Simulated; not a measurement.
## What other settings do to the phonons of TiO2 monolayer (1T)

Aim: a phonon run on TiO2 monolayer (1T) at the usual settings, then tests of other inputs against it.

Main program and level: unnamed code; DFT PBE, scalar-relativistic, plane waves, PAW.

This is a report of a sequence of runs, with most program output left out.

### 1. Set-up

The cell holds 3 atoms: 1 Ti and 2 O. Cell: a = 2.989 Å, b = 2.989 Å, c = 28.308 Å, α = 90.0°, β = 90.0°, γ = 120.0°. Vacuum lies along c.

### 2. Zone-centre response

The cell comes from relaxations at this level that are not shown. The zone centre comes first: it holds the modes that light can see, as far as symmetry allows. The response to a homogeneous field gives the Born charges and the dielectric tensor, and its change with displacement the Raman tensors.

File input.yaml:

```yaml
crystal:
  lattice:
    - [2.9894192626, 0.0, 0.0]
    - [-1.4947096313, 2.588913024, 0.0]
    - [0.0, 0.0, 28.308]
  atoms:
    - { symbol: Ti, position: [0.0, 0.0, 0.3532570298] }
    - { symbol: O, position: [0.3333333333, 0.6666666667, 0.3873407215] }
    - { symbol: O, position: [0.6666666667, 0.3333333333, 0.3191733381] }
  periodic: [true, true, false]
kpoints:
  mp_grid: { grid: [12, 12, 1] }
hamiltonian:
  xc: pbe
scf:
  occupations: { method: fixed }
output:
  eigenvalues: true
phonons:
  method: dfpt
  dielectric: true
  raman: true
```

Started as:

```console
$ dft run input.yaml --threads 8 --pin off --max-ram 14336MiB --backend cpu --events-out ev --progress --plain --runs-dir out
```

Wall time 2.2 min (8 threads of Arm Neoverse V2, shared host); peak memory 2.8 GiB.

This step gave:

```yaml
gap_on_the_k_mesh: 2.727 eV
sum_rule_residual_before_enforcement: 2.27e-4 eV/Å²
miss_of_the_charge_sum_rule: 0.001768 e
estimated_error_of_the_dielectric_tensor: 0.004736
estimated_error_of_the_born_charges: 0.02503 e
point_group: -3m
area_per_atom: 2.58 Å²
highest_optical_mode_at_the_zone_centre_no_lo_to_term: 617.4 cm⁻¹
lowest_optical_zone_centre_mode: 113.2 cm⁻¹
largest_born_charge_third_of_the_trace: 4.921 e
```

Without the LO-TO term. Patterns of degenerate modes are one choice out of their space. Modes at Γ, with each element's share of the kinetic energy:

```
mode  frequency (cm⁻¹)  symmetry  Ti %  O %
   1               0.0  acoustic    60   40
   2               0.0  acoustic    60   40
   3               0.0  acoustic    60   40
   4             113.2        Eu    40   60
   5             113.2        Eu    40   60
   6             480.2        Eg     0  100
   7             480.2        Eg     0  100
   8             577.0       A1g     0  100
   9             617.4       A2u    40   60
```

Displacements in mode 5 (113.2 cm⁻¹), the largest set to 1:
```
Ti1  0.00  0.67  0.00
O2   0.00 -1.00  0.00
O3   0.00 -1.00  0.00
```

Displacements in mode 6 (480.2 cm⁻¹), the largest set to 1:
```
Ti1  0.00  0.00  0.00
O2   0.00  1.00  0.00
O3   0.00 -1.00  0.00
```

Before it was imposed, the acoustic sum rule was missed by 2.3e-4 eV/Å² and the charge sum rule by 0.0018 e. Small misses are needed for a sound result but don't prove that mesh and cutoff are converged. The lowest optical mode is real, 113 cm⁻¹.

### 3. Phonons on a q mesh

Stability and thermal properties need the whole zone. Linear response on a 6×6×1 q mesh gives force constants as far as a supercell of that size would, and the tensors from the zone-centre run are typed in so that the long-range dipole term is interpolated apart.

input.yaml, the sections that differ from step 2:

```yaml
phonons:
  method: dfpt
  qmesh: [6, 6, 1]
  temperatures: { t_max: 1000, t_step: 50 }
  qpath:
    path:
      - [0.0, 0.0, 0.0]
      - [0.5, 0.0, 0.0]
      - [0.33333333, 0.33333333, 0.0]
      - [0.0, 0.0, 0.0]
    npoints: 10
  isolated: true
  non_analytic_term:
    high_frequency_dielectric_tensor: [[2.0054, 0.0, 0.0], [0.0, 2.0054, 0.0], [0.0, 0.0, 1.1063]]
    born_effective_charges:
      - { species: Ti, tensor: [[7.0319, 0.0, 0.0], [0.0, 7.0319, 0.0], [0.0, 0.0, 0.6979]] }
      - { species: O, tensor: [[-3.5159, 0.0, 0.0], [0.0, -3.5159, 0.0], [0.0, 0.0, -0.349]] }
      - { species: O, tensor: [[-3.5159, 0.0, 0.0], [0.0, -3.5159, 0.0], [0.0, 0.0, -0.349]] }
    source: "zone-centre run at this cell"
# crystal, kpoints, hamiltonian, scf, output: as in step 2
```

Run time: 2.6 min. Hardware: 8 threads; peak memory 1.5 GiB.

Numbers from this step:

```yaml
sum_rule_residual_before_enforcement: 2.92e-5 eV/Å²
lowest_frequency_on_the_path: -131.1 cm⁻¹
highest_frequency_on_the_path_or_at_a_solved_wavevector: 683.7 cm⁻¹
lowest_mode_on_the_q_mesh_acoustic_modes_at_gamma_apart: -131.1 cm⁻¹
```

Frequencies (cm⁻¹) solved at each irreducible wavevector; negative means imaginary. Frequencies by wavevector, by row:

```csv
q in reciprocal lattice units,star,mode 1,mode 2,mode 3,mode 4,mode 5,mode 6,mode 7,mode 8,mode 9
0 0 0,1,0,0,0,113.2,113.2,480.2,480.2,577,617.4
0 0.1667 0,6,33.8,68.3,189,196.3,448.9,465.4,560,568.1,672.4
0 0.3333 0,6,45.5,70.3,255.8,306.4,421.3,432.1,515.9,556.6,665.9
0 -0.5 0,3,-115,-19.9,245.2,380,389.2,451.8,501.3,577.1,635.5
0.1667 0.1667 0,6,37.5,103.8,280.2,297.5,383.3,452.4,538.7,551.7,665.7
0.1667 0.3333 0,12,-106.4,172.8,276.8,353.4,384.9,470.6,508.3,549.3,634.7
0.3333 0.3333 0,2,-131.1,286.5,286.5,318.6,438.7,438.7,522.2,522.2,618.2
```

Symmetry leaves 7 wavevectors to solve. The lowest mode among them, the acoustic zeros apart, lies at q = (0.333, 0.333, 0) and is imaginary, 131.1i cm⁻¹, so the energy falls along it.

### 4. Test: a path without a q mesh

The change under test: a path without a q mesh. Against the base run the input also has no typed dielectric and Born tensors and a cap on SCF iterations.

input.yaml, the sections that differ from step 3:

```yaml
scf:
  occupations: { method: fixed }
  max_iter: 80
phonons:
  method: dfpt
  qpath: { path: [[0, 0, 0], [0.5, 0, 0]], npoints: 10 }
# crystal, kpoints, hamiltonian, output: as in step 3
```

Run time: 0.02 s. Hardware: 8 threads; peak memory 0.032 GiB.

The program refused the input before any cycle.

The program's message: “Error: invalid value for `phonons.qpath`: set with method: dfpt but no qmesh — the dispersion is interpolated from the force constants that qmesh's solves give; without qmesh the run has at most the z …”

The fault put into the input: a path without a q mesh.

### 5. Test: symmetry off

The change under test: symmetry off. The result should not change, only the cost. Against the base run the input also has no typed dielectric and Born tensors and no q mesh.

input.yaml: that of step 4 with these lines changed.

```diff
@@ -9,2 +9,3 @@
     - { symbol: O, position: [0.6666666667, 0.3333333333, 0.3191733381] }
+  symmetry: { detect: false }
   periodic: [true, true, false]
@@ -16,3 +17,2 @@
   occupations: { method: fixed }
-  max_iter: 80
 output:
@@ -21,2 +21 @@
   method: dfpt
-  qpath: { path: [[0, 0, 0], [0.5, 0, 0]], npoints: 10 }
```

Run time: 27 s. Hardware: 8 threads; peak memory 1.2 GiB.

Numbers from this step:

| Item | Value |
| --- | --- |
| sum-rule residual before enforcement | 2.14e-4 eV/Å² |

Without the LO-TO term. Patterns of degenerate modes are one choice out of their space. The modes at Γ (shares of kinetic energy by element, %):

(Unchanged from step 2.)

With symmetry off the modes at Γ move by less than 0.1 cm⁻¹.

### 6. Test: Gaussian smearing 0.3 eV

The change under test: Gaussian smearing 0.3 eV. Smearing changes how the states near the Fermi level or the gap screen a displacement. Against the base run the input also has a 2×2×1 q mesh and no typed dielectric and Born tensors.

input.yaml: that of step 5 with these lines changed.

```diff
@@ -9,3 +9,2 @@
     - { symbol: O, position: [0.6666666667, 0.3333333333, 0.3191733381] }
-  symmetry: { detect: false }
   periodic: [true, true, false]
@@ -16,3 +15,3 @@
 scf:
-  occupations: { method: fixed }
+  occupations: { method: gaussian, width: 0.3 }
 output:
@@ -21 +20,10 @@
   method: dfpt
+  qmesh: [2, 2, 1]
+  temperatures: { t_max: 1000, t_step: 50 }
+  qpath:
+    path:
+      - [0.0, 0.0, 0.0]
+      - [0.5, 0.0, 0.0]
+      - [0.33333333, 0.33333333, 0.0]
+      - [0.0, 0.0, 0.0]
+    npoints: 10
```

Run time: 25 s. Hardware: 8 threads; peak memory 0.97 GiB.

Numbers from this step:

| Property | Result |
| --- | --- |
| sum-rule residual before enforcement | 3.29e-5 eV/Å² |
| lowest frequency on the path | -140.0 cm⁻¹ |
| highest frequency on the path or at a solved wavevector | 635.5 cm⁻¹ |
| lowest mode on the q mesh (acoustic modes at Γ apart) | -115 cm⁻¹ |

Frequencies (cm⁻¹) solved at each irreducible wavevector; negative means imaginary. Frequencies by wavevector, by row:

```csv
q in reciprocal lattice units,star,mode 1,mode 2,mode 3,mode 4,mode 5,mode 6,mode 7,mode 8,mode 9
0 0 0,1,0,0,0,113.2,113.2,480.2,480.2,577,617.4
0 -0.5 0,3,-115,-19.9,245.2,380,389.2,451.8,501.3,577.1,635.5
```

Without the LO-TO term. Patterns of degenerate modes are one choice out of their space. The modes at Γ (shares of kinetic energy by element, %):

(Unchanged from step 2.)

With Gaussian smearing 0.3 eV the modes at Γ move by less than 0.1 cm⁻¹. The gap is many times the width, so the smearing changes the occupations by next to nothing.

### 7. What came out

```
highest optical mode at the zone centre (no LO-TO term), base                     : 617 cm⁻¹
lowest optical zone-centre mode, base                                             : 113 cm⁻¹
highest optical mode at the zone centre (no LO-TO term), symmetry off             : 617 cm⁻¹
lowest optical zone-centre mode, symmetry off                                     : 113 cm⁻¹
highest optical mode at the zone centre (no LO-TO term), Gaussian smearing 0.3 eV : 617 cm⁻¹
lowest optical zone-centre mode, Gaussian smearing 0.3 eV                         : 113 cm⁻¹
```

What this shows: With a path without a q mesh the run was refused at the start: a path without a q mesh. With symmetry off the modes at Γ move by less than 0.1 cm⁻¹. With Gaussian smearing 0.3 eV the modes at Γ move by less than 0.1 cm⁻¹. The gap is many times the width, so the smearing changes the occupations by next to nothing. The base run itself has imaginary modes: it ran to its end, but the structure is not a minimum. In a sheet or slab the interpolated bending branch near Γ is rough, since the rotational sum rule isn't imposed. Dielectric tensors refer to the cell with its vacuum. The starting cell was built on a prototype and not taken from a measurement. These are harmonic frequencies at zero temperature: anharmonic shifts, linewidths and thermal expansion are left out.

[Logs are printed without paths, hosts, clocks, repeated set-up lines and the standing remarks that a program may print on its own settings, such as how far it seeks lower states.]

[Hosts, paths, dates, database ids (printed as entryN), source tags and the programs' standing remarks are cut or masked in the printed files.]
